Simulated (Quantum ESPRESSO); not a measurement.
# Cu (Fm-3m): pw.x, ph.x and EPW

Wanted: λ, Tc and ρ(T) of Cu (Fm-3m) from Quantum ESPRESSO and EPW.

Method: DFT PBE, scalar-relativistic, plane waves, SG15 1.2 norm-conserving pseudopotentials, in Quantum ESPRESSO 7.5.

## (1) Starting point

The structure is cubic, space group Fm-3m (No. 225). The conventional cell has a = 3.615 Å, b = 3.615 Å, c = 3.615 Å, α = 90.00°, β = 90.00°, γ = 90.00°. Cu has 12 Cu at 2.56 Å nearest.

Structure file:

```cif
data_structure
_symmetry_space_group_name_H-M 'Fm-3m'
_symmetry_Int_Tables_number 225
_cell_length_a 3.6150
_cell_length_b 3.6150
_cell_length_c 3.6150
_cell_angle_alpha 90.000
_cell_angle_beta 90.000
_cell_angle_gamma 90.000
_cell_volume 47.24
loop_
_atom_site_label
_atom_site_type_symbol
_atom_site_symmetry_multiplicity
_atom_site_Wyckoff_symbol
_atom_site_fract_x
_atom_site_fract_y
_atom_site_fract_z
_atom_site_occupancy
Cu1 Cu 4 a 0.00000 0.00000 0.00000 1
```

## (2) Relaxation

The cell is relaxed under the functional used for all that follows.

The input, relax.in:

```
&control
   calculation = 'vc-relax'
   prefix = 'x'
   outdir = './tmp'
   pseudo_dir = './pseudo'
   tprnfor = .true.
   tstress = .true.
   etot_conv_thr = 1.0d-05
   forc_conv_thr = 4.0d-04
/
&system
   ibrav = 0
   nat = 1
   ntyp = 1
   ecutwfc = 75.0
   occupations = 'smearing'
   smearing = 'mv'
   degauss = 0.02
/
&electrons
   conv_thr = 1.0d-11
/
&ions
/
&cell
   press_conv_thr = 0.4
/
ATOMIC_SPECIES
 Cu     63.5460  Cu.upf
CELL_PARAMETERS angstrom
     0.000000000    1.807500000    1.807500000
     1.807500000    0.000000000    1.807500000
     1.807500000    1.807500000    0.000000000
ATOMIC_POSITIONS crystal
 Cu     0.000000000   0.000000000   0.000000000
K_POINTS automatic
 12 12 12 0 0 0
```

Started as:

```console
$ OMP_NUM_THREADS=1 mpirun -n 16 pw.x -nk 16 -in relax.in > relax.out
```

The log of the run:

```text
Program PWSCF v.7.5

     This program is part of the open-source Quantum ESPRESSO suite
     for quantum simulation of materials; please cite
         "P. Giannozzi et al., J. Phys.:Condens. Matter 21 395502 (2009);
         "P. Giannozzi et al., J. Phys.:Condens. Matter 29 465901 (2017);
         "P. Giannozzi et al., J. Chem. Phys. 152 154105 (2020);
     in publications or presentations arising from this work. More details at

     Message from routine setup:
     using ibrav=0 with symmetry is DISCOURAGED, use correct ibrav instead

     G-vector sticks info
     --------------------
     sticks:   dense  smooth     PW     G-vecs:    dense   smooth      PW
     Sum         475     475    163                 6879     6879    1291

     Using Slab Decomposition

     bravais-lattice index     =            0
     lattice parameter (alat)  =       4.8305  a.u.
     unit-cell volume          =      79.7006 (a.u.)^3
     number of atoms/cell      =            1
     number of atomic types    =            1
     number of electrons       =        19.00
     number of Kohn-Sham states=           14
     kinetic-energy cutoff     =      75.0000  Ry
     charge density cutoff     =     300.0000  Ry
     scf convergence threshold =      1.0E-11
     mixing beta               =       0.7000
     number of iterations used =            8  plain     mixing
     energy convergence thresh.=      1.0E-05
     force convergence thresh. =      4.0E-04
     press convergence thresh. =      4.0E-01
     Exchange-correlation= PBE
                           (   1   4   3   4   0   0   0)
     nstep                     =           50

     celldm(1)=   4.830501  celldm(2)=   0.000000  celldm(3)=   0.000000
     celldm(4)=   0.000000  celldm(5)=   0.000000  celldm(6)=   0.000000

     crystal axes: (cart. coord. in units of alat)
               a(1) = (   0.000000   0.707107   0.707107 )
               a(2) = (   0.707107   0.000000   0.707107 )
               a(3) = (   0.707107   0.707107   0.000000 )
[...]
number of Kohn-Sham states=           14
     number of k points=    72  Marzari-Vanderbilt smearing, width (Ry)=  0.0200
     estimated scf accuracy    <       0.00766749 Ry
     estimated scf accuracy    <       0.01031615 Ry
     estimated scf accuracy    <       0.00010965 Ry
     estimated scf accuracy    <       0.00000409 Ry
     estimated scf accuracy    <       0.00000270 Ry
     estimated scf accuracy    <          7.3E-09 Ry
     estimated scf accuracy    <          5.7E-10 Ry
     estimated scf accuracy    <          4.8E-10 Ry
     the Fermi energy is    17.6389 ev
!    total energy              =    -365.20897593 Ry
     estimated scf accuracy    <          6.2E-15 Ry
     convergence has been achieved in  12 iterations
          total   stress  (Ry/bohr**3)                   (kbar)     P=       -2.84
   JOB DONE.
```

Wall time 5.3 s (16 MPI ranks of Arm Neoverse V2, shared host).

Numbers from this step:

| Item | Value |
| --- | --- |
| free energy | -4968.9213 eV |
| pressure | -0.284 GPa |
| volume per atom | 11.75 Å³/atom |

The volume ends at 11.75 Å³ an atom, -0.5 % from the start.

## (3) Ground state

Linear response needs a tightly converged ground state.

The input, scf.in:

```
&control
   calculation = 'scf'
   prefix = 'x'
   outdir = './tmp'
   pseudo_dir = './pseudo'
   tprnfor = .true.
   tstress = .true.
/
&system
   ibrav = 0
   nat = 1
   ntyp = 1
   ecutwfc = 75.0
   occupations = 'smearing'
   smearing = 'mv'
   degauss = 0.02
/
&electrons
   conv_thr = 1.0d-12
/
ATOMIC_SPECIES
 Cu     63.5460  Cu.upf
CELL_PARAMETERS angstrom
     0.000000000    1.804438100    1.804438100
     1.804438100    0.000000000    1.804438100
     1.804438100    1.804438100    0.000000000
ATOMIC_POSITIONS crystal
 Cu     0.000000000   0.000000000   0.000000000
K_POINTS automatic
 12 12 12 0 0 0
```

Started as:

```console
$ OMP_NUM_THREADS=1 mpirun -n 16 pw.x -nk 16 -in scf.in > scf.out
```

The log of the run:

```text
[banner, memory and clock lines left out]
[...]
number of Kohn-Sham states=           14
     number of k points=    72  Marzari-Vanderbilt smearing, width (Ry)=  0.0200
     estimated scf accuracy    <       0.00729650 Ry
     estimated scf accuracy    <       0.00960284 Ry
     estimated scf accuracy    <       0.00010982 Ry
     estimated scf accuracy    <       0.00000385 Ry
     estimated scf accuracy    <       0.00000260 Ry
     estimated scf accuracy    <          6.3E-09 Ry
     estimated scf accuracy    <          4.6E-10 Ry
     estimated scf accuracy    <          4.9E-10 Ry
     estimated scf accuracy    <          8.6E-12 Ry
     estimated scf accuracy    <          1.5E-12 Ry
     the Fermi energy is    17.6389 ev
!    total energy              =    -365.20897593 Ry
     estimated scf accuracy    <          1.1E-13 Ry
     convergence has been achieved in  11 iterations
          total   stress  (Ry/bohr**3)                   (kbar)     P=       -2.84
```

Run time: 2.3 s. Hardware: 16 MPI ranks; 29 s of CPU time.

Numbers from this step:

* Fermi energy: 17.64 eV

The Fermi level lies at 17.64 eV and the pressure is -0.28 GPa.

## (4) Phonons on the coarse mesh

ph.x gives the dynamical matrices and the changes of the potential on a coarse q mesh, which EPW interpolates.

The input, ph.in:

```
phonons
&inputph
   prefix = 'x'
   outdir = './tmp'
   tr2_ph = 1.0d-14
   fildyn = 'x.dyn'
   fildvscf = 'dvscf'
   ldisp = .true.
   nq1 = 6
   nq2 = 6
   nq3 = 6
   alpha_mix(1) = 0.5
   amass(1) = 63.546
/
```

Started as:

```console
$ OMP_NUM_THREADS=1 mpirun -n 16 ph.x -nk 16 -in ph.in > ph.out
```

The log of the run:

```text
[banner, memory and clock lines left out]
Program PHONON v.7.5

     ./tmp/x.save/

     IMPORTANT: XC functional enforced from input :
     Exchange-correlation= PBE
                           (   1   4   3   4   0   0   0)
     Any further DFT definition will be discarded
     Please, verify this is what you really want

     G-vector sticks info

     Reading collected, re-writing distributed wavefunctions in ./tmp/

     Dynamical matrices for ( 6, 6, 6)  uniform grid of q-points
     (  16 q-points):
       N         xq(1)         xq(2)         xq(3)
       1   0.000000000   0.000000000   0.000000000
       2   0.117851130   0.117851130  -0.117851130
       3   0.235702260   0.235702260  -0.235702260
       4  -0.353553391  -0.353553391   0.353553391
       5   0.235702260   0.000000000  -0.000000000
       6   0.353553391   0.117851130  -0.117851130
       7  -0.235702260  -0.471404521   0.471404521
       8  -0.117851130  -0.353553391   0.353553391
       9   0.000000000  -0.235702260   0.235702260
      10   0.471404521   0.000000000  -0.000000000
      11  -0.117851130  -0.589255651   0.589255651
      12  -0.000000000  -0.471404521   0.471404521
      13  -0.707106781   0.000000000   0.000000000
      14  -0.235702260  -0.471404521   0.707106781
      15  -0.117851130  -0.353553391   0.589255651
      16  -0.707106781   0.235702260   0.000000000

     Number and degeneracy of irreps per q-point
       N         xq(1)         xq(2)         xq(3)   N irreps
       1   0.000000000   0.000000000   0.000000000       1
        3
       2   0.117851130   0.117851130  -0.117851130       2
        1   2
       3   0.235702260   0.235702260  -0.235702260       2
        1   2
       4  -0.353553391  -0.353553391   0.353553391       2
        1   2
       5   0.235702260   0.000000000  -0.000000000       2
        1   2
       6   0.353553391   0.117851130  -0.117851130       3
     No degeneracy
       7  -0.235702260  -0.471404521   0.471404521       3
     No degeneracy
       8  -0.117851130  -0.353553391   0.353553391       3
     No degeneracy
       9   0.000000000  -0.235702260   0.235702260       3
     No degeneracy
      10   0.471404521   0.000000000  -0.000000000       2
        1   2
      11  -0.117851130  -0.589255651   0.589255651       3
     No degeneracy
      12  -0.000000000  -0.471404521   0.471404521       3
     No degeneracy
      13  -0.707106781   0.000000000   0.000000000       2
        1   2
      14  -0.235702260  -0.471404521   0.707106781       3
     No degeneracy
      15  -0.117851130  -0.353553391   0.589255651       3
     No degeneracy
      16  -0.707106781   0.235702260   0.000000000       3
     No degeneracy

     Saving dvscf to file. Distribute only q points, not irreducible representations.

     Calculation of q =    0.0000000   0.0000000   0.0000000

     phonons

     bravais-lattice index     =            0
     lattice parameter (alat)  =       4.8223  a.u.
     unit-cell volume          =      79.2962 (a.u.)^3
     number of atoms/cell      =            1
     number of atomic types    =            1
     kinetic-energy cut-off    =      75.0000  Ry
     charge density cut-off    =     300.0000  Ry
     convergence threshold     =      1.0E-14
     beta                      =       0.5000
     number of iterations used =            4
     Exchange-correlation= PBE
                           (   1   4   3   4   0   0   0)

     celldm(1)=    4.82232  celldm(2)=    0.00000  celldm(3)=    0.00000
     celldm(4)=    0.00000  celldm(5)=    0.00000  celldm(6)=    0.00000

     crystal axes: (cart. coord. in units of alat)
               a(1) = (  0.0000  0.7071  0.7071 )
               a(2) = (  0.7071  0.0000  0.7071 )
               a(3) = (  0.7071  0.7071  0.0000 )

     reciprocal axes: (cart. coord. in units 2 pi/alat)
               b(1) = ( -0.7071  0.7071  0.7071 )
               b(2) = (  0.7071 -0.7071  0.7071 )
               b(3) = (  0.7071  0.7071 -0.7071 )

     Atoms inside the unit cell:

     Cartesian axes

     site n.  atom      mass           positions (alat units)
        1  Cu     63.5460   tau(    1) = (    0.00000    0.00000    0.00000  )

     Computing dynamical matrix for
                    q = (   0.0000000   0.0000000   0.0000000 )

     49 Sym.Ops. (with q -> -q+G )

     G cutoff =  176.7149  (   6879 G-vectors)     FFT grid: ( 27, 27, 27)

     number of k points=    72  Marzari-Vanderbilt smearing, width (Ry)=  0.0200

     PseudoPot. # 1 for Cu read from file:
     ./pseudo/Cu.upf
     Pseudo is Norm-conserving, Zval = 19.0
     Using radial grid of  602 points,  6 beta functions with:
                l(1) =   0
                l(2) =   0
                l(3) =   1
                l(4) =   1
                l(5) =   2
                l(6) =   2

     Mode symmetry, O_h (m-3m)  point group:

     Atomic displacements:
     There are    1 irreducible representations

     Representation     1      3 modes -  To be done

     Alpha used in Ewald sum =   2.8000

     Representation #   1 modes #   1   2   3

     Self-consistent Calculation

     Pert. #  1: Fermi energy shift (Ry) =     7.8582E-24    -3.7616E-37
     Pert. #  2: Fermi energy shift (Ry) =    -9.3747E-24    -1.2539E-37
     Pert. #  3: Fermi energy shift (Ry) =     1.1305E-23     9.4040E-38

      thresh= 1.000E-02 alpha_mix =  0.500 |ddv_scf|^2 =  5.550E-05

     Pert. #  1: Fermi energy shift (Ry) =    -2.0195E-27     9.7958E-39
     Pert. #  2: Fermi energy shift (Ry) =    -4.8468E-27    -5.8775E-39
     Pert. #  3: Fermi energy shift (Ry) =     4.7121E-27     1.9592E-39

      thresh= 7.450E-04 alpha_mix =  0.500 |ddv_scf|^2 =  3.515E-06

     Pert. #  1: Fermi energy shift (Ry) =    -5.2170E-28     5.8775E-39
     Pert. #  2: Fermi energy shift (Ry) =    -2.2887E-27     1.9592E-39
     Pert. #  3: Fermi energy shift (Ry) =     9.2560E-28    -1.4694E-39

      thresh= 1.875E-04 alpha_mix =  0.500 |ddv_scf|^2 =  3.417E-09

     Pert. #  1: Fermi energy shift (Ry) =    -8.4145E-28    -1.8367E-40
     Pert. #  2: Fermi energy shift (Ry) =    -9.4243E-28    -6.1224E-41
     Pert. #  3: Fermi energy shift (Ry) =     1.8680E-27     4.5918E-41

      thresh= 5.846E-06 alpha_mix =  0.500 |ddv_scf|^2 =  7.595E-11

     Pert. #  1: Fermi energy shift (Ry) =     9.4243E-28     4.7831E-42
     Pert. #  2: Fermi energy shift (Ry) =    -1.1107E-27    -2.8699E-42
     Pert. #  3: Fermi energy shift (Ry) =    -2.9956E-27     9.5662E-43

      thresh= 8.715E-07 alpha_mix =  0.500 |ddv_scf|^2 =  5.318E-12

     Pert. #  1: Fermi energy shift (Ry) =    -5.5536E-28     2.8699E-42
     Pert. #  2: Fermi energy shift (Ry) =    -3.5341E-27     1.3393E-41
[...]
End of self-consistent calculation

     Convergence has been achieved

     Representation #   3 mode #   3

     Self-consistent Calculation

[...]
End of self-consistent calculation

     Convergence has been achieved

     Number of q in the star =   24
     List of q in the star:
[...]
Diagonalizing the dynamical matrix

     q = (   -0.117851130  -0.353553391   0.589255651 )

 **************************************************************************
     freq (    1) =       4.639512 [THz] =     154.757467 [cm-1]
     freq (    2) =       5.774294 [THz] =     192.609704 [cm-1]
     freq (    3) =       6.770450 [THz] =     225.837908 [cm-1]
 **************************************************************************

     Mode symmetry, C_2  (2)    point group:

     freq (   1-   1) =        154.8  [cm-1]   --> B
     freq (   2-   2) =        192.6  [cm-1]   --> A
     freq (   3-   3) =        225.8  [cm-1]   --> B

     Calculation of q =   -0.7071068   0.2357023   0.0000000

     G-vector sticks info

     Title:
     phonons

     bravais-lattice index     =            0
     lattice parameter (alat)  =       4.8223  a.u.
     unit-cell volume          =      79.2962 (a.u.)^3
     number of atoms/cell      =            1
     number of atomic types    =            1
     number of electrons       =        19.00
     number of Kohn-Sham states=           14
     kinetic-energy cutoff     =      75.0000  Ry
     charge density cutoff     =     300.0000  Ry
     Exchange-correlation= PBE
                           (   1   4   3   4   0   0   0)

     celldm(1)=   4.822318  celldm(2)=   0.000000  celldm(3)=   0.000000
     celldm(4)=   0.000000  celldm(5)=   0.000000  celldm(6)=   0.000000

     crystal axes: (cart. coord. in units of alat)
               a(1) = (   0.000000   0.707107   0.707107 )
               a(2) = (   0.707107   0.000000   0.707107 )
               a(3) = (   0.707107   0.707107   0.000000 )

     reciprocal axes: (cart. coord. in units 2 pi/alat)
               b(1) = ( -0.707107  0.707107  0.707107 )
               b(2) = (  0.707107 -0.707107  0.707107 )
               b(3) = (  0.707107  0.707107 -0.707107 )

     PseudoPot. # 1 for Cu read from file:
     ./pseudo/Cu.upf
     Pseudo is Norm-conserving, Zval = 19.0
     Using radial grid of  602 points,  6 beta functions with:
                l(1) =   0
                l(2) =   0
                l(3) =   1
                l(4) =   1
                l(5) =   2
                l(6) =   2

     atomic species   valence    mass     pseudopotential
     Cu               19.00    63.54600     Cu( 1.00)

     48 Sym. Ops., with inversion, found

   Cartesian axes

     site n.     atom                  positions (alat units)
         1        Cu     tau(   1) = (   0.0000000   0.0000000   0.0000000  )

     number of k points=  1020  Marzari-Vanderbilt smearing, width (Ry)=  0.0200

     Number of k-points >= 100: set verbosity='high' to print them.

     Dense  grid:     6879 G-vectors     FFT dimensions: (  27,  27,  27)

     The potential is recalculated from file :
     ./tmp/_ph0/x.q_16/x.save/charge-density

     Starting wfcs are    0 atomic +   14 random wfcs

     Band Structure Calculation
     Davidson diagonalization with overlap

     ethr =  5.26E-11,  avg # of iterations = 14.0

     End of band structure calculation

     Number of k-points >= 100: set verbosity='high' to print the bands.

     the Fermi energy is    17.6389 ev

     Writing config to output data dir ./tmp/_ph0/x.q_16/x.save/ :
     XML data file

     phonons

     bravais-lattice index     =            0
     lattice parameter (alat)  =       4.8223  a.u.
     unit-cell volume          =      79.2962 (a.u.)^3
     number of atoms/cell      =            1
     number of atomic types    =            1
     kinetic-energy cut-off    =      75.0000  Ry
     charge density cut-off    =     300.0000  Ry
     convergence threshold     =      1.0E-14
     beta                      =       0.5000
     number of iterations used =            4
     Exchange-correlation= PBE
                           (   1   4   3   4   0   0   0)

     celldm(1)=    4.82232  celldm(2)=    0.00000  celldm(3)=    0.00000
     celldm(4)=    0.00000  celldm(5)=    0.00000  celldm(6)=    0.00000

     crystal axes: (cart. coord. in units of alat)
               a(1) = (  0.0000  0.7071  0.7071 )
               a(2) = (  0.7071  0.0000  0.7071 )
               a(3) = (  0.7071  0.7071  0.0000 )

     reciprocal axes: (cart. coord. in units 2 pi/alat)
               b(1) = ( -0.7071  0.7071  0.7071 )
               b(2) = (  0.7071 -0.7071  0.7071 )
               b(3) = (  0.7071  0.7071 -0.7071 )

     Atoms inside the unit cell:

     Cartesian axes

     site n.  atom      mass           positions (alat units)
        1  Cu     63.5460   tau(    1) = (    0.00000    0.00000    0.00000  )

     Computing dynamical matrix for
                    q = (  -0.7071068   0.2357023   0.0000000 )

      4 Sym.Ops. (no q -> -q+G )

     G cutoff =  176.7149  (   6879 G-vectors)     FFT grid: ( 27, 27, 27)

     number of k points=  1020  Marzari-Vanderbilt smearing, width (Ry)=  0.0200

     PseudoPot. # 1 for Cu read from file:
     ./pseudo/Cu.upf
     Pseudo is Norm-conserving, Zval = 19.0
     Using radial grid of  602 points,  6 beta functions with:
                l(1) =   0
                l(2) =   0
                l(3) =   1
                l(4) =   1
                l(5) =   2
                l(6) =   2

     Mode symmetry, C_2v (mm2)  point group:

     Atomic displacements:
     There are    3 irreducible representations

     Representation     1      1 modes -  To be done

     Representation     2      1 modes -  To be done

     Representation     3      1 modes -  To be done

     Alpha used in Ewald sum =   2.8000

     Representation #   1 mode #   1

     Self-consistent Calculation

[...]
End of self-consistent calculation

     Convergence has been achieved

     Representation #   2 mode #   2

     Self-consistent Calculation

[...]
End of self-consistent calculation

     Convergence has been achieved

     Representation #   3 mode #   3

     Self-consistent Calculation

      thresh= 1.000E-02 alpha_mix =  0.500 |ddv_scf|^2 =  1.371E-03

      thresh= 3.703E-03 alpha_mix =  0.500 |ddv_scf|^2 =  1.194E-05

      thresh= 3.455E-04 alpha_mix =  0.500 |ddv_scf|^2 =  9.154E-07

      thresh= 9.568E-05 alpha_mix =  0.500 |ddv_scf|^2 =  5.726E-09

      thresh= 7.567E-06 alpha_mix =  0.500 |ddv_scf|^2 =  5.311E-11

      thresh= 7.287E-07 alpha_mix =  0.500 |ddv_scf|^2 =  6.448E-12

      thresh= 2.539E-07 alpha_mix =  0.500 |ddv_scf|^2 =  1.121E-13

      thresh= 3.348E-08 alpha_mix =  0.500 |ddv_scf|^2 =  1.318E-15

     End of self-consistent calculation

     Convergence has been achieved

     Number of q in the star =   12
     List of q in the star:
[...]
5  -0.000000000  -0.235702260  -0.707106781
          6   0.235702260  -0.000000000  -0.707106781
          7  -0.235702260  -0.000000000   0.707106781
          8   0.000000000  -0.707106781  -0.235702260
          9  -0.000000000  -0.707106781   0.235702260
         10   0.235702260   0.707106781  -0.000000000
         11  -0.235702260   0.707106781   0.000000000
         12   0.000000000   0.235702260   0.707106781

     Diagonalizing the dynamical matrix

     q = (   -0.707106781   0.235702260   0.000000000 )

 **************************************************************************
     freq (    1) =       5.139950 [THz] =     171.450261 [cm-1]
     freq (    2) =       5.785072 [THz] =     192.969245 [cm-1]
     freq (    3) =       6.877394 [THz] =     229.405186 [cm-1]
 **************************************************************************

     Mode symmetry, C_2v (mm2)  point group:

     freq (   1-   1) =        171.5  [cm-1]   --> A_1  D_1  S_1
     freq (   2-   2) =        193.0  [cm-1]   --> B_2  D_4  S_4
     freq (   3-   3) =        229.4  [cm-1]   --> B_1  D_3  S_3
```

It took 16 min on 16 MPI ranks; 4.3 h of CPU time.

This step gave:

- lowest frequency off the zone centre: 62.80 cm⁻¹
- largest magnitude of the acoustic modes at the zone centre, before the sum rule: 23.55 cm⁻¹

(Continued in part 2 of 4.)

[The logs of pw.x and epw.x are selected lines.]

[Logs are printed without paths, hosts, clocks, repeated set-up lines and the standing remarks that a program may print on its own settings, such as how far it seeks lower states.]

[Hosts, paths, dates, database ids (printed as entryN), source tags and the programs' standing remarks are cut or masked in the printed files.]
